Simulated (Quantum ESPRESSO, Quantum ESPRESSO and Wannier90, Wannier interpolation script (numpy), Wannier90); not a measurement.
## 2H MoFI monolayer: anomalous Hall and Nernst conductivities from Wannier functions

How large a transverse current does the Berry curvature of 2H MoFI monolayer drive, and how does it follow the filling?

Calculated with Quantum ESPRESSO and Wannier90; PBE with U = 2 eV on Mo, plane waves, spinors with spin–orbit coupling; Wannier interpolation.

## (1) Starting point

The cell holds 3 atoms: 1 Mo, 1 F and 1 I. Cell: a = 3.210 Å, b = 3.210 Å, c = 16.110 Å, α = 90.0°, β = 90.0°, γ = 120.0°. own sheet built from covalent radii, 13 A of vacuum; start for a relaxation. Vacuum lies along c.

 

## (2) Coarse relaxation

The built sheet is only a guess, so atoms and in-plane cell are relaxed first, cheaply: no spin–orbit coupling and a coarse mesh. The height of the cell is held.

relax.in

```
&control
  calculation = 'vc-relax', prefix = 'w', outdir = './tmp', pseudo_dir = './pseudo', forc_conv_thr = 2e-03, etot_conv_thr = 1e-5, nstep = 45
/
&system
  ibrav = 0, nat = 3, ntyp = 3
  ecutwfc = 76
  occupations = 'smearing', smearing = 'fd', degauss = 0.003675
  nspin = 2
  starting_magnetization(1) = 0.214
/
&electrons
  conv_thr = 1e-09, mixing_beta = 0.4, electron_maxstep = 100
/
&ions
/
&cell
  cell_dofree = '2Dxy', press_conv_thr = 2.0
/
CELL_PARAMETERS angstrom
 3.2104800000 0.0000000000 0.0000000000
 -1.6052400000 2.7803570000 0.0000000000
 0.0000000000 0.0000000000 16.1100000000
ATOMIC_SPECIES
 Mo 1.0 Mo.upf
 F 1.0 F.upf
 I 1.0 I.upf
ATOMIC_POSITIONS crystal
 Mo 0.0000000000 0.0000000000 0.5264108900
 F 0.3333333300 0.6666666700 0.5833043100
 I 0.3333333300 0.6666666700 0.3902848000
K_POINTS automatic
 6 6 1 0 0 0
HUBBARD ortho-atomic
 U Mo-4d 2.0
```

Started as:

```sh
> OMP_NUM_THREADS=1 mpirun -n 4 pw.x -nk 4 -in relax.in > relax.out
```

Log:

```text
[excerpt: banner, timings and solver notes left out]
Program PWSCF v.7.5 starts
     bravais-lattice index     =            0
     lattice parameter (alat)  =       6.0669  a.u.
     unit-cell volume          =     970.4266 (a.u.)^3
     number of atoms/cell      =            3
     number of atomic types    =            3
     number of electrons       =        28.00
     number of Kohn-Sham states=           18
[...]
Called by h_psi:
                                        0.00s GPU  (    4888 calls)
     General routines
     Parallel routines
     Hubbard U routines
=------------------------------------------------------------------------------=
   JOB DONE.
=------------------------------------------------------------------------------=
=------------------------------------------------------------------------------=
   JOB DONE.
=------------------------------------------------------------------------------=
[key lines of the parts left out:]
!    total energy              =    -215.48362432 Ry
total magnetization       =     2.01 Bohr mag/cell
the Fermi energy is     1.0653 ev
convergence has been achieved in  20 iterations
```

Run time: 8.9 min. Hardware: 4 MPI ranks of Arm Neoverse V1, shared host.

Over 20 geometries the lattice constant goes from 3.210 to 3.502 Å and the thickness between the outer atoms from 3.11 to 3.14 Å; the total force ends at 0.069 eV/Å.

## (3) Relaxation

A finer mesh and a tighter force limit carry the relaxation on; a new start also renews the basis for the changed cell.

relax.in

```
&control
  calculation = 'vc-relax', prefix = 'w', outdir = './tmp', pseudo_dir = './pseudo', forc_conv_thr = 4e-04, etot_conv_thr = 1e-5, nstep = 45
/
&system
  ibrav = 0, nat = 3, ntyp = 3
  ecutwfc = 76
  occupations = 'smearing', smearing = 'fd', degauss = 0.003675
  nspin = 2
  starting_magnetization(1) = 0.214
/
&electrons
  conv_thr = 1e-09, mixing_beta = 0.4, electron_maxstep = 100
/
&ions
/
&cell
  cell_dofree = '2Dxy', press_conv_thr = 0.5
/
CELL_PARAMETERS angstrom
 3.5015067683 0.0000000000 0.0000000000
 -1.7507533842 3.0323938129 0.0000000000
 0.0000000000 0.0000000000 16.1100000000
ATOMIC_SPECIES
 Mo 1.0 Mo.upf
 F 1.0 F.upf
 I 1.0 I.upf
ATOMIC_POSITIONS crystal
 Mo 0.0000000000 0.0000000000 0.5109939471
 F 0.3333333333 0.6666666667 0.5918316242
 I 0.3333333333 0.6666666667 0.3971744287
K_POINTS automatic
 7 7 1 0 0 0
HUBBARD ortho-atomic
 U Mo-4d 2.0
```

Log:

```text
[excerpt: banner, timings and solver notes left out]
[banner, memory and clock lines left out]
     bravais-lattice index     =            0
     lattice parameter (alat)  =       6.6169  a.u.
     unit-cell volume          =    1154.3373 (a.u.)^3
     number of atoms/cell      =            3
     number of atomic types    =            3
     number of electrons       =        28.00
[...]
total   stress  (Ry/bohr**3)                   (kbar)     P=        2.16
   0.00002391   0.00000000   0.00000000            3.52        0.00        0.00
   0.00000000   0.00002391   0.00000000            0.00        3.52        0.00
   0.00000000  -0.00000000  -0.00000381            0.00       -0.00       -0.56
     XML data file, charge density, pseudopotentials, collected wavefunctions
                                        0.00s GPU  (    2285 calls)
     Hubbard U routines
     Hubbard U routines
[key lines of the parts left out:]
!    total energy              =    -215.51740680 Ry
total magnetization       =     4.00 Bohr mag/cell
the Fermi energy is    -0.0594 ev
convergence has been achieved in  16 iterations
```

The job ended after 5.4 min (4 MPI ranks).

Over 13 geometries the lattice constant goes from 3.502 to 3.732 Å and the thickness between the outer atoms from 3.14 to 3.11 Å; the total force ends at 0.0053 eV/Å.

## (4) The state with spin–orbit coupling

Without spin–orbit coupling the anomalous Hall conductivity of a collinear magnet vanishes, so the run uses two-component states. It also sets the energy scale for the windows of the Wannier step. With the coupling on, the direction of the moments lowers the symmetry and decides which components may be finite.

Starting order: parallel moments, majority spin along (0.00, 0.00, 1.00).

scf.in

```
&control
  calculation = 'scf', prefix = 'w', outdir = './tmp', pseudo_dir = './pseudo'
/
&system
  ibrav = 0, nat = 3, ntyp = 3
  ecutwfc = 71
  occupations = 'smearing', smearing = 'fd', degauss = 0.003675
  nbnd = 39
  noncolin = .true., lspinorb = .true.
  starting_magnetization(1) = 0.214, angle1(1) = 0.0000, angle2(1) = 0.0000
/
&electrons
  conv_thr = 1e-09, mixing_beta = 0.4, mixing_mode = 'TF', electron_maxstep = 100
/
CELL_PARAMETERS angstrom
 3.73158542 0.00000000 0.00000000
 -1.86579271 3.23164777 0.00000000
 0.00000000 0.00000000 16.11000000
ATOMIC_SPECIES
 Mo 1.0 Mo.upf
 F 1.0 F.upf
 I 1.0 I.upf
ATOMIC_POSITIONS crystal
 Mo -0.00000000 -0.00000000 0.51894912
 F 0.33333333 0.66666667 0.58716278
 I 0.33333333 0.66666667 0.39388810
K_POINTS automatic
 9 9 1 0 0 0
HUBBARD ortho-atomic
 U Mo-4d 2.0
```

Started as:

```sh
> OMP_NUM_THREADS=1 mpirun -n 4 pw.x -nk 4 -in scf.in > scf.out
```

Log:

```text
[excerpt: banner, timings and solver notes left out]
[banner, memory and clock lines left out]
     bravais-lattice index     =            0
     lattice parameter (alat)  =       7.0517  a.u.
     unit-cell volume          =    1311.0207 (a.u.)^3
     number of atoms/cell      =            3
     number of atomic types    =            3
     number of electrons       =        28.00
     number of Kohn-Sham states=           39
     kinetic-energy cutoff     =      71.0000  Ry
     charge density cutoff     =     284.0000  Ry
     scf convergence threshold =      1.0E-09
     mixing beta               =       0.4000
     number of iterations used =            8  TF        mixing
     Exchange-correlation= PBE
                           (   1   4   3   4   0   0   0)
     Noncollinear calculation with spin-orbit
     Hubbard projectors: ortho-atomic
     Hubbard parameters of DFT+U (Dudarev formulation) in eV:
     U(Mo-4d) =  2.0000
     Internal variables: lda_plus_u =T, lda_plus_u_kind = 0
     Internal variables: orbital_resolved =F, hub_pot_fix =F, apply_U = F
     celldm(1)=   7.051674  celldm(2)=   0.000000  celldm(3)=   0.000000
     celldm(4)=   0.000000  celldm(5)=   0.000000  celldm(6)=   0.000000
     crystal axes: (cart. coord. in units of alat)
               a(1) = (   1.000000   0.000000   0.000000 )
               a(2) = (  -0.500000   0.866025   0.000000 )
               a(3) = (   0.000000   0.000000   4.317200 )
     reciprocal axes: (cart. coord. in units 2 pi/alat)
               b(1) = (  1.000000  0.577350 -0.000000 )
               b(2) = (  0.000000  1.154701  0.000000 )
               b(3) = (  0.000000 -0.000000  0.231632 )
     PseudoPot. # 1 for Mo read from file:
     ./pseudo/Mo.upf
     Pseudo is Norm-conserving + core correction, Zval = 14.0
     Generated using ONCVPSP code by D. R. Hamann
     PseudoPot. # 2 for F  read from file:
     ./pseudo/F.upf
     Pseudo is Norm-conserving + core correction, Zval =  7.0
     Generated using ONCVPSP code by D. R. Hamann
     PseudoPot. # 3 for I  read from file:
     ./pseudo/I.upf
     Pseudo is Norm-conserving + core correction, Zval =  7.0
     Generated using ONCVPSP code by D. R. Hamann
     atomic species   valence    mass     pseudopotential
     Mo               14.00     1.00000     Mo( 1.00)
     F                 7.00     1.00000     F ( 1.00)
[... cut ...]
          k =-0.1111 0.5774 0.0000 ( 13194 PWs)   bands (ev):
   -62.0159 -59.6390 -37.4708 -36.8989 -35.4402 -33.8929 -33.4876 -32.7787
   -23.4346 -23.2406 -13.2529 -13.2412  -6.2140  -5.8228  -5.7292  -5.5371
    -5.4083  -5.2832  -5.1427  -5.0467  -3.7559  -3.6254  -3.0614  -2.9635
    -2.6004  -1.5679  -1.0434  -0.2916   0.3143   1.4106   2.5303   2.8391
     2.8910   3.2937   3.5079   4.6690   4.7610   5.7252   5.9203
          k =-0.2222 0.3849 0.0000 ( 13231 PWs)   bands (ev):
   -62.0154 -59.6404 -37.4675 -36.8992 -35.4340 -33.8875 -33.4889 -32.7735
   -23.4398 -23.2480 -13.4034 -13.3899  -5.9877  -5.7598  -5.6597  -5.5151
    -5.2564  -5.1595  -4.9631  -4.7564  -3.9574  -3.7209  -3.2712  -3.1320
    -2.6017  -1.4256  -0.9758  -0.7050   0.3232   1.6182   2.4740   2.6397
     2.7860   3.3685   3.4636   4.8720   5.0112   5.4479   6.0531
          k =-0.2222 0.5132 0.0000 ( 13229 PWs)   bands (ev):
   -62.0148 -59.6396 -37.4738 -36.8984 -35.4404 -33.8910 -33.4878 -32.7842
   -23.4388 -23.2345 -13.2241 -13.2019  -5.9344  -5.8005  -5.6348  -5.5362
    -5.3182  -5.2466  -5.0448  -4.9647  -4.2988  -3.9337  -3.5526  -3.1020
    -2.5923  -1.6398  -0.9674  -0.2929   0.2321   1.6959   2.4671   2.7757
     2.8730   3.4771   3.6477   4.9449   5.0856   6.0370   6.2232
          k =-0.3333 0.5774 0.0000 ( 13254 PWs)   bands (ev):
   -62.0142 -59.6398 -37.4765 -36.8980 -35.4423 -33.8913 -33.4875 -32.7887
   -23.4401 -23.2286 -13.1633 -13.1349  -5.8491  -5.6465  -5.5969  -5.4412
    -5.3944  -5.3356  -4.9889  -4.8009  -4.7026  -4.4393  -3.6644  -3.0852
    -2.6098  -1.7236  -0.9415   0.0245   0.0270   1.8263   2.4226   2.7741
     2.9533   3.4790   3.8830   4.7197   4.9096   6.1202   6.8258
     the Fermi energy is    -0.0700 ev
!    total energy              =    -215.52398600 Ry
     estimated scf accuracy    <          2.8E-10 Ry
     smearing contrib. (-TS)   =      -0.00056882 Ry
     internal energy E=F+TS    =    -215.52341718 Ry
     The total energy is F=E-TS. E is the sum of the following terms:
     one-electron contribution =    -711.39207321 Ry
     hartree contribution      =     358.75144963 Ry
     xc contribution           =     -39.66084382 Ry
     ewald contribution        =     176.71881241 Ry
     Hubbard energy            =       0.05923781 Ry
     total magnetization       =    -0.00    -0.00     4.00 Bohr mag/cell
     absolute magnetization    =     4.20 Bohr mag/cell
     convergence has been achieved in  32 iterations
     XML data file, charge density, pseudopotentials, collected wavefunctions
                                        0.00s GPU  (     842 calls)
     Hubbard U routines
Note: The following floating-point exceptions are signalling: IEEE_UNDERFLOW_FLAG
Note: The following floating-point exceptions are signalling: IEEE_UNDERFLOW_FLAG
Note: The following floating-point exceptions are signalling: IEEE_UNDERFLOW_FLAG
Note: The following floating-point exceptions are signalling: IEEE_UNDERFLOW_FLAG
Note: The following floating-point exceptions are signalling: IEEE_UNDERFLOW_FLAG
Note: The following floating-point exceptions are signalling: IEEE_UNDERFLOW_FLAG
Note: The following floating-point exceptions are signalling: IEEE_UNDERFLOW_FLAG
```

Run time: 5.7 min. Hardware: 4 MPI ranks.

This step gave:

| Quantity | Value |
| --- | --- |
| Fermi energy | -0.07 eV |
| magnetization | 0, 0, 4 μB |
| absolute magnetization | 4.2 μB |

Spin moment in the sphere by atom:

```csv
atom,x (μB),y (μB),z (μB),size
Mo1,0.00,0.00,2.73,2.73
F2,0.00,0.00,0.09,0.09
I3,0.00,0.00,-0.09,0.09
```

The run ends ferromagnetic, in the typed pattern.

## (5) Reference path

A path that lies mostly off the mesh serves as the test of the interpolation.

bands.in

```
&control
  calculation = 'bands', prefix = 'w', outdir = './tmp', pseudo_dir = './pseudo', verbosity = 'low'
/
&system
  ibrav = 0, nat = 3, ntyp = 3
  ecutwfc = 71
  occupations = 'smearing', smearing = 'fd', degauss = 0.003675
  nbnd = 39
  noncolin = .true., lspinorb = .true.
  starting_magnetization(1) = 0.214, angle1(1) = 0.0000, angle2(1) = 0.0000
/
&electrons
  conv_thr = 1e-09, mixing_beta = 0.4, mixing_mode = 'TF', electron_maxstep = 100, diago_full_acc = .true.
/
CELL_PARAMETERS angstrom
 3.73158542 0.00000000 0.00000000
 -1.86579271 3.23164777 0.00000000
 0.00000000 0.00000000 16.11000000
ATOMIC_SPECIES
 Mo 1.0 Mo.upf
 F 1.0 F.upf
 I 1.0 I.upf
ATOMIC_POSITIONS crystal
 Mo -0.00000000 -0.00000000 0.51894912
 F 0.33333333 0.66666667 0.58716278
 I 0.33333333 0.66666667 0.39388810
K_POINTS crystal_b
4
 0.00000000 0.00000000 0.00000000 10
 0.50000000 0.00000000 0.00000000 10
 0.33333333 0.33333333 0.00000000 10
 0.00000000 0.00000000 0.00000000 10
HUBBARD ortho-atomic
 U Mo-4d 2.0
```

Started as:

```sh
> OMP_NUM_THREADS=1 mpirun -n 4 pw.x -nk 4 -in bands.in > bands.out
```

Log:

```text
[excerpt: banner, timings and solver notes left out]
[banner, memory and clock lines left out]
     bravais-lattice index     =            0
     lattice parameter (alat)  =       7.0517  a.u.
     unit-cell volume          =    1311.0207 (a.u.)^3
     number of atoms/cell      =            3
     number of atomic types    =            3
     number of electrons       =        28.00
     number of Kohn-Sham states=           39
     kinetic-energy cutoff     =      71.0000  Ry
     charge density cutoff     =     284.0000  Ry
     Exchange-correlation= PBE
[...]
0.00s GPU  (     440 calls)
     Hubbard U routines
Note: The following floating-point exceptions are signalling: IEEE_UNDERFLOW_FLAG
Note: The following floating-point exceptions are signalling: IEEE_UNDERFLOW_FLAG
Note: The following floating-point exceptions are signalling: IEEE_UNDERFLOW_FLAG
Note: The following floating-point exceptions are signalling: IEEE_UNDERFLOW_FLAG
Note: The following floating-point exceptions are signalling: IEEE_UNDERFLOW_FLAG
Note: The following floating-point exceptions are signalling: IEEE_UNDERFLOW_FLAG
Note: The following floating-point exceptions are signalling: IEEE_UNDERFLOW_FLAG
```

Run time: 2.3 min. Hardware: 4 MPI ranks.

## (6) States on the Wannier mesh

This interface needs every point of a uniform mesh, without symmetry, and many empty states for the outer window.

nscf.in

```
&control
  calculation = 'nscf', prefix = 'w', outdir = './tmp', pseudo_dir = './pseudo', verbosity = 'low'
/
&system
  ibrav = 0, nat = 3, ntyp = 3
  ecutwfc = 71
  occupations = 'smearing', smearing = 'fd', degauss = 0.003675
  nbnd = 102
  noncolin = .true., lspinorb = .true.
  starting_magnetization(1) = 0.214, angle1(1) = 0.0000, angle2(1) = 0.0000
  nosym = .true., noinv = .true.
/
&electrons
  conv_thr = 1e-09, mixing_beta = 0.4, mixing_mode = 'TF', electron_maxstep = 100, diago_full_acc = .true.
/
CELL_PARAMETERS angstrom
 3.73158542 0.00000000 0.00000000
 -1.86579271 3.23164777 0.00000000
 0.00000000 0.00000000 16.11000000
ATOMIC_SPECIES
 Mo 1.0 Mo.upf
 F 1.0 F.upf
 I 1.0 I.upf
ATOMIC_POSITIONS crystal
 Mo -0.00000000 -0.00000000 0.51894912
 F 0.33333333 0.66666667 0.58716278
 I 0.33333333 0.66666667 0.39388810
K_POINTS crystal
16
 0.0000000000 0.0000000000 0.0000000000 0.06250000
 0.0000000000 0.2500000000 0.0000000000 0.06250000
 0.0000000000 0.5000000000 0.0000000000 0.06250000
 ... (the rest of the uniform mesh)
HUBBARD ortho-atomic
 U Mo-4d 2.0
```

Started as:

```sh
> OMP_NUM_THREADS=1 mpirun -n 4 pw.x -nk 4 -in nscf.in > nscf.out
```

Log:

```text
[excerpt: banner, timings and solver notes left out]
[banner, memory and clock lines left out]
     bravais-lattice index     =            0
     lattice parameter (alat)  =       7.0517  a.u.
     unit-cell volume          =    1311.0207 (a.u.)^3
     number of atoms/cell      =            3
     number of atomic types    =            3
     number of electrons       =        28.00
     number of Kohn-Sham states=          102
     kinetic-energy cutoff     =      71.0000  Ry
     charge density cutoff     =     284.0000  Ry
[...]
Hubbard U routines
Note: The following floating-point exceptions are signalling: IEEE_UNDERFLOW_FLAG
Note: The following floating-point exceptions are signalling: IEEE_UNDERFLOW_FLAG
Note: The following floating-point exceptions are signalling: IEEE_UNDERFLOW_FLAG
Note: The following floating-point exceptions are signalling: IEEE_UNDERFLOW_FLAG
Note: The following floating-point exceptions are signalling: IEEE_UNDERFLOW_FLAG
Note: The following floating-point exceptions are signalling: IEEE_UNDERFLOW_FLAG
Note: The following floating-point exceptions are signalling: IEEE_UNDERFLOW_FLAG
[key lines of the parts left out:]
the Fermi energy is    -0.0371 ev
```

The job ended after 5 min (4 MPI ranks; 20 min of CPU time).

## (7) Overlaps, projections and spin matrices

Overlaps between neighbouring points give spreads and the position operator; the spin matrices serve the spin current.

pw2wan.in

```
&inputpp
  outdir = './tmp', prefix = 'w', seedname = 'w'
  write_mmn = .true., write_amn = .true., write_spn = .true., spn_formatted = .true.
/
```

Started as:

```sh
> OMP_NUM_THREADS=1 mpirun -n 4 pw2wannier90.x -in pw2wan.in > pw2wannier90.out
```

Log:

```text
[excerpt: banner, timings and solver notes left out]
[banner, memory and clock lines left out]
     Reading nscf_save data
     ./tmp/w.save/
     IMPORTANT: XC functional enforced from input :
     Exchange-correlation= PBE
                           (   1   4   3   4   0   0   0)
     Any further DFT definition will be discarded
     Please, verify this is what you really want
     Reading collected, re-writing distributed wavefunctions
      Spin CASE ( non-collinear )
  Wannier mode is: standalone
  -----------------
  *** Reading nnkp
  -----------------
[...]
0.000000    0.000000    2.240411  2  1  1    1.000000
[... cut ...]
  *** Compute  A projections
  Number of local k points =       16
  AMN calculated
  ---------------
  *** Compute  M
  ---------------
  Number of local k points =       16
  MMN calculated
  ------------------
  *** Compute  Spin
  ------------------
  Number of local k points =       16
  SPIN calculated
  *** Orbital terms are not computed
  *** SHC terms are not computed
  ----------------
  *** Write bands
  ----------------
  *** Plot info is not printed
  *** Parity info is not printed
  ------------
  *** Stop pp
  ------------
     Internal routines:
     Internal routines:
```

The job ended after 45 s (4 MPI ranks; 3 min of CPU time).

(Part 1 of 3 ends here.)

[Logs and program files are shortened in this print: banners, set-up blocks, solver, clock and traceback lines can be left out without a mark of their own.]

[Logs are printed without paths, hosts, clocks, repeated set-up lines and the standing remarks that a program may print on its own settings, such as how far it seeks lower states.]

[Hosts, paths, dates, database ids (printed as entryN), source tags and the programs' standing remarks are cut or masked in the printed files.]

[Where a cell is said to come from a database of computed structures, the database is the Materials Project.]

[Lattice constants of own cells that a recipe calls measured were typed without a cited source.]
